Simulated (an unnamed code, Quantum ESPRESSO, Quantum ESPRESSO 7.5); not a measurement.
**Complex bands of SrHfO3, cubic perovskite type, lattice constant set to 3.915 Å**

Aim: how fast states decay in the gap of SrHfO3, cubic perovskite type, lattice constant set to 3.915 Å.

Main program and level: Quantum ESPRESSO 7.5; plane-wave DFT, LDA, JTH PAW pseudopotentials (cross-check by the unnamed code with PAW datasets).

Report form: the programs' logs are mostly left out.

The structure was built from a prototype and need not be the compound's stable phase.

### Step 1. The starting structure

The structure is cubic, space group Pm-3m (No. 221). Conventional cell: a = 3.915 Å, b = 3.915 Å, c = 3.915 Å, α = 90.00°, β = 90.00°, γ = 90.00°. Nearest to Sr lie 12 O at 2.77 Å. O has 2 Hf at 1.96 Å and 4 Sr at 2.77 Å nearest. Nearest to Hf lie 6 O at 1.96 Å. Farther neighbours and most contacts between anions are not listed.

### Step 2. SCF with pw.x

pwcond needs a cell whose third axis lies along the current and stands perpendicular to the other two.

Contents of scf.in:

```
&control
  prefix = 'scf'
  outdir = './out'
  pseudo_dir = './pseudo'
  calculation = 'scf'
  tprnfor = .true.
/
&system
  ibrav = 0
  nat = 5
  ntyp = 3
  ecutwfc = 45
  ecutrho = 360
  occupations = 'fixed'
  nbnd = 24
/
&electrons
  conv_thr = 1e-09
  mixing_beta = 0.6
  electron_maxstep = 120
/
ATOMIC_SPECIES
  Sr  87.6200  Sr.LDA_PW-JTH.UPF
  O   15.9990  O.LDA_PW-JTH.UPF
  Hf  178.4900  Hf.LDA_PW-JTH.UPF
CELL_PARAMETERS angstrom
  3.91500000000000 0.00000000000000 0.00000000000000
  0.00000000000000 3.91500000000000 0.00000000000000
  0.00000000000000 0.00000000000000 3.91500000000000
ATOMIC_POSITIONS crystal
  Sr  0.000000000000 0.000000000000 0.000000000000
  O   0.500000000000 0.500000000000 0.000000000000
  Hf  0.500000000000 0.500000000000 0.500000000000
  O   0.500000000000 0.000000000000 0.500000000000
  O   0.000000000000 0.500000000000 0.500000000000
K_POINTS automatic
  6 6 6 0 0 0
```

Run with:

```bash
$ OMP_NUM_THREADS=1 mpirun -n 2 pw.x -nk 2 -in scf.in > scf.out
```

It took 9.4 s on 2 MPI ranks of Intel Xeon 6975P-C (Granite Rapids), shared host; peak memory 0.21 GiB; 18 s of CPU time.

Numbers from this step:

| Item | Value |
| --- | --- |
| free energy | -14340.6517 eV |
| valence top, on the run's zero | 11.14 eV |
| conduction bottom, on the run's zero | 14.96 eV |
| gap by band count | 3.811 eV |

The program's own clock; routines nest. Time by routine:

```
  routine  wall time (s)  calls
    PWSCF           8.75      1
electrons            7.1      1
  c_bands           3.33     11
  cegterg           3.01    110
    h_psi           2.26    504
 sum_band           1.97     11
 vloc_psi           1.84    504
     fftw           1.81  18208
     newd           1.32     12
 init_run           1.28      1
  PAW_pot           0.54     12
   hinit0           0.47      1
  wfcinit           0.41      1
   calbec           0.31    654
```

The run needed 11 iterations to bring the estimated error under 1e-09 Ry.

### Step 3. Complex band structure

ikind = 0 solves one period of the crystal for all kz, real and complex, at each energy and k across. ewind and epsproj trim the two-dimensional plane-wave basis; nz1 sets the subslabs.

Contents of cbs.in:

```
&inputcond
  outdir = './out'
  prefixl = 'scf'
  band_file = 'cbs'
  ikind = 0
  ewind = 4.0
  epsproj = 1e-05
  nz1 = 7
  energy0 = 4.93
  denergy = -0.17
/
4
  0.00000000 0.00000000 1.00000000
  0.50000000 0.00000000 1.00000000
  0.50000000 0.50000000 1.00000000
  0.25000000 0.00000000 1.00000000
42
```

Run with:

```bash
$ OMP_NUM_THREADS=1 mpirun -n 2 pwcond.x -in cbs.in > cbs.out
```

The job ended after 2 min (2 MPI ranks; peak memory 0.18 GiB; 4 min of CPU time).

Read from the output:

| Quantity | Value |
| --- | --- |
| peak of the smallest κ at the zone centre | 0.293 Å⁻¹ |
| energy of the peak at the zone centre | 2.38 eV |
| peak of the smallest κ at (1/2, 0) | 0.33 Å⁻¹ |
| peak of the smallest κ at (1/4, 0) | 0.315 Å⁻¹ |

K across = (0, 0) in the cell's reciprocal vectors; values within 0.0025 1/Å of each other count once, columns are sorted by size at each energy, a dash where no further value was kept. Table of Im kz of the slowest decaying states by energy, zero at the highest filled level of the SCF mesh:

```
energy (eV)  decay 1 (Å⁻¹)  decay 2 (Å⁻¹)  decay 3 (Å⁻¹)
      -2.04          0.927           1.39           1.72
      -1.87          0.129          0.221          0.918
      -1.53          0.271          0.447          0.898
      -1.36          0.314          0.514          0.888
      -1.02          0.201          0.228          0.377
      -0.85          0.255          0.286          0.401
      -0.68          0.297          0.327          0.421
      -0.34           0.38          0.384          0.453
      -0.17          0.195          0.404          0.447
       0.00          0.014          0.421          0.476
       0.17          0.096          0.249          0.434
       0.34          0.133          0.293          0.445
       0.68          0.182          0.325           0.46
       0.85          0.201          0.332          0.465
       1.02          0.217          0.335          0.469
       1.36          0.243          0.335          0.472
       1.53          0.254          0.332          0.472
       1.87          0.273          0.321          0.468
       2.04          0.281          0.313          0.464
       2.21          0.288          0.304          0.459
       2.55           0.28            0.3          0.446
       2.72          0.264          0.305          0.438
       3.06          0.226          0.312          0.418
       3.23          0.202          0.314          0.406
       3.57          0.134          0.316          0.328
       3.74          0.074          0.182          0.316
       3.91          0.313           0.34          0.394
       4.25          0.293          0.302          0.338
       4.42          0.263          0.286          0.308
       4.76           0.18            0.2           0.21
       4.93          0.112          0.123          0.248
```

K across = (0, 0) in the cell's reciprocal vectors. The Re kz of states that move upwards by energy, zero at the highest filled level of the SCF mesh:

```
energy (eV)  channel 1 (Å⁻¹)  channel 2 (Å⁻¹)  channel 3 (Å⁻¹)  channel 4 (Å⁻¹)  channel 5 = channel 6 (Å⁻¹)  channel 7 (Å⁻¹)
      -2.04           -0.616           -0.513           -0.513           -0.471                       -0.220           -0.119
      -1.70           -0.386           -0.379           -0.325           -0.325                            -                -
      -1.53           -0.352           -0.279           -0.240           -0.240                            -                -
      -1.19           -0.292                -                -                -                            -                -
      -0.85           -0.236                -                -                -                            -                -
      -0.68           -0.207                -                -                -                            -                -
      -0.34           -0.140                -                -                -                            -                -
      -0.17          -0.0972                -                -                -                            -                -
       0.00          -0.0300          -0.0300                -                -                            -                -
       0.17                -                -                -                -                            -                -
       0.51                -                -                -                -                            -                -
       0.68                -                -                -                -                            -                -
       1.02                -                -                -                -                            -                -
       1.36                -                -                -                -                            -                -
       1.53                -                -                -                -                            -                -
       1.87                -                -                -                -                            -                -
       2.21                -                -                -                -                            -                -
       2.38                -                -                -                -                            -                -
       2.72                -                -                -                -                            -                -
       3.06                -                -                -                -                            -                -
       3.23                -                -                -                -                            -                -
       3.57                -                -                -                -                            -                -
       3.74                -                -                -                -                            -                -
       4.08            0.147            0.147            0.367                -                            -                -
       4.42            0.227            0.227            0.610                -                            -                -
       4.59            0.260            0.260                -                -                            -                -
       4.93            0.320            0.320                -                -                            -                -
```

K across = (1/2, 0) in the cell's reciprocal vectors; values within 0.0025 1/Å of each other count once, columns are sorted by size at each energy, a dash where no further value was kept. Im kz of the slowest decaying states against energy, zero at the highest filled level of the SCF mesh:

```
energy (eV)  decay 1 (Å⁻¹)  decay 2 (Å⁻¹)  decay 3 (Å⁻¹)
      -2.04           0.22          0.238          0.381
      -1.87          0.214          0.314          0.432
      -1.53          0.151          0.273          0.425
      -1.36           0.28          0.434          0.478
      -1.02          0.415          0.572          0.589
      -0.85          0.461          0.588          0.639
      -0.68            0.5          0.602          0.681
      -0.34          0.563          0.625          0.746
      -0.17          0.589          0.635          0.772
       0.00          0.096          0.185          0.223
       0.17          0.135          0.287          0.316
       0.34          0.164          0.322          0.438
       0.68          0.206          0.359          0.581
       0.85          0.222          0.369          0.591
       1.02          0.237          0.375          0.599
       1.36          0.262          0.381           0.61
       1.53          0.272          0.381          0.614
       1.87          0.291          0.377          0.617
       2.04          0.299          0.372          0.617
       2.21          0.306          0.366          0.616
       2.55          0.319          0.351          0.612
       2.72          0.325          0.341          0.609
       3.06          0.318          0.334          0.601
       3.23          0.304          0.339          0.595
       3.57          0.269          0.346          0.583
       3.74          0.248          0.349          0.575
       3.91          0.224          0.352          0.567
       4.25          0.157          0.356          0.547
       4.42          0.105          0.358          0.537
       4.76           0.36          0.511          0.577
       4.93          0.361          0.497          0.566
```

K across = (1/2, 1/2) in the cell's reciprocal vectors; values within 0.0025 1/Å of each other count once, columns are sorted by size at each energy, a dash where no further value was kept. The Im kz of the slowest decaying states by energy, zero at the highest filled level of the SCF mesh:

```
energy (eV)  decay 1 (Å⁻¹)  decay 2 (Å⁻¹)  decay 3 (Å⁻¹)
      -2.04          0.183          0.555           1.05
      -1.87          0.153           0.57           1.06
      -1.53          0.597           1.06           1.16
      -1.36          0.609           1.06           1.11
      -1.02           0.63           1.01           1.06
      -0.85           0.64          0.954           1.06
      -0.68          0.648          0.882           1.06
      -0.34           0.08          0.656          0.664
      -0.17          0.123          0.401          0.671
       0.00          0.047          0.154          0.163
       0.17          0.178          0.187          0.564
       0.34          0.198          0.256          0.688
       0.68          0.231          0.346          0.697
       0.85          0.245           0.38          0.701
       1.02          0.258          0.408          0.704
       1.36          0.279          0.454           0.71
       1.53          0.289          0.472          0.712
       1.87          0.306          0.502          0.715
       2.04          0.313          0.513          0.716
       2.21           0.32          0.523          0.716
       2.55          0.332          0.537          0.716
       2.72          0.337          0.541          0.715
       3.06          0.346          0.546          0.713
       3.23           0.35          0.546          0.711
       3.57          0.357          0.543          0.706
       3.74           0.36          0.539          0.703
       3.91          0.363          0.533          0.699
       4.25          0.367          0.519          0.691
       4.42          0.369           0.51          0.686
       4.76          0.371          0.486          0.675
       4.93          0.372          0.472          0.668
```

K across = (1/4, 0) in the cell's reciprocal vectors; values within 0.0025 1/Å of each other count once, columns are sorted by size at each energy, a dash where no further value was kept. Table of Im kz of the slowest decaying states by energy, zero at the highest filled level of the SCF mesh:

```
energy (eV)  decay 1 (Å⁻¹)  decay 2 (Å⁻¹)  decay 3 (Å⁻¹)
      -2.04          0.087          0.264           0.36
      -1.87          0.115          0.365          0.424
      -1.53          0.137          0.268          0.489
      -1.36            0.3          0.324          0.536
      -1.02          0.045          0.415          0.443
      -0.85          0.458          0.461          0.482
      -0.68          0.272           0.51          0.781
      -0.34          0.383          0.557          0.587
      -0.17          0.419          0.575          0.611
       0.00          0.081          0.194          0.444
       0.17          0.126          0.271          0.461
       0.34          0.156          0.307          0.473
       0.68            0.2          0.342           0.49
       0.85          0.217          0.351          0.495
       1.02          0.232          0.356          0.499
       1.36          0.258          0.359          0.502
       1.53          0.268          0.357          0.502
       1.87          0.287          0.349          0.499
       2.04          0.295          0.343          0.496
       2.21          0.303          0.335          0.491
       2.55          0.315           0.48          0.674
       2.72          0.302          0.321          0.473
       3.06          0.271          0.331          0.456
       3.23          0.252          0.335          0.445
       3.57          0.204          0.342          0.421
       3.74          0.173          0.345          0.406
       3.91          0.131          0.347           0.39
       4.25          0.351           0.51           0.64
       4.42          0.329          0.352          0.485
       4.76          0.273          0.352           0.43
       4.93          0.237          0.352          0.399
```

The program's own clock; routines nest. Time by routine:

```
     routine  wall time (s)  calls
      PWCOND          119.6      1
scatter_forw           72.4    168
      compbs          45.56    168
    compbs_2           43.3    168
       local           0.92      4
        init            0.7      1
       poten           0.06      1
```

### Step 4. Complex band structure, with ewind = 1.0

How much does a setting matter? One run is repeated with a change.

cbs.w.in is the input of step 3 with these lines changed:

```diff
@@ -3,5 +3,5 @@
   prefixl = 'scf'
-  band_file = 'cbs'
+  band_file = 'cbs.w'
   ikind = 0
-  ewind = 4.0
+  ewind = 1.0
   epsproj = 1e-05
```

Run with:

```bash
$ OMP_NUM_THREADS=1 mpirun -n 2 pwcond.x -in cbs.w.in > cbs.w.out
```

Wall time 64 s (2 MPI ranks); peak memory 0.16 GiB; 2.1 min of CPU time.

The changed values were drawn from a wide range, not chosen for quality; the comparison shows what they did here together.

Beside the run it was changed from:

```
                                       quantity  this run  unchanged run  difference
peak of the smallest κ at the zone centre (Å⁻¹)     0.293          0.293           0
       peak of the smallest κ at (1/2, 0) (Å⁻¹)      0.33           0.33           0
                                  wall time (s)        64            120
```

The physical values in this table stay within 0.05 %.

### Step 5. Complex bands with pwcond.x, with ewind, epsproj = [0.1, 0.1]

One more run, with a changed input.

cbs.bad.in is the input of step 3 with these lines changed:

```diff
@@ -3,6 +3,6 @@
   prefixl = 'scf'
-  band_file = 'cbs'
+  band_file = 'cbs.bad'
   ikind = 0
-  ewind = 4.0
-  epsproj = 1e-05
+  ewind = 0.1
+  epsproj = 0.1
   nz1 = 7
```

Run with:

```bash
$ OMP_NUM_THREADS=1 mpirun -n 2 pwcond.x -in cbs.bad.in > cbs.bad.out
```

Run time: 22 s. Hardware: 2 MPI ranks; peak memory 0.14 GiB.

The run finished, but its numbers are not taken as the system's. The fault: a window of plane waves far too small, with a loose projection threshold.

(Continued in part 2 of 2.)

[Logs are printed without paths, hosts, clocks, repeated set-up lines and the standing remarks that a program may print on its own settings, such as how far it seeks lower states.]

[Hosts, paths, dates, database ids (printed as entryN), source tags and the programs' standing remarks are cut or masked in the printed files.]

[Maps of the electrostatic potential energy from the unnamed code leave out the sawtooth potential of an applied field or a dipole correction, so their vacuum need not be flat; planar profiles and work functions include it.]
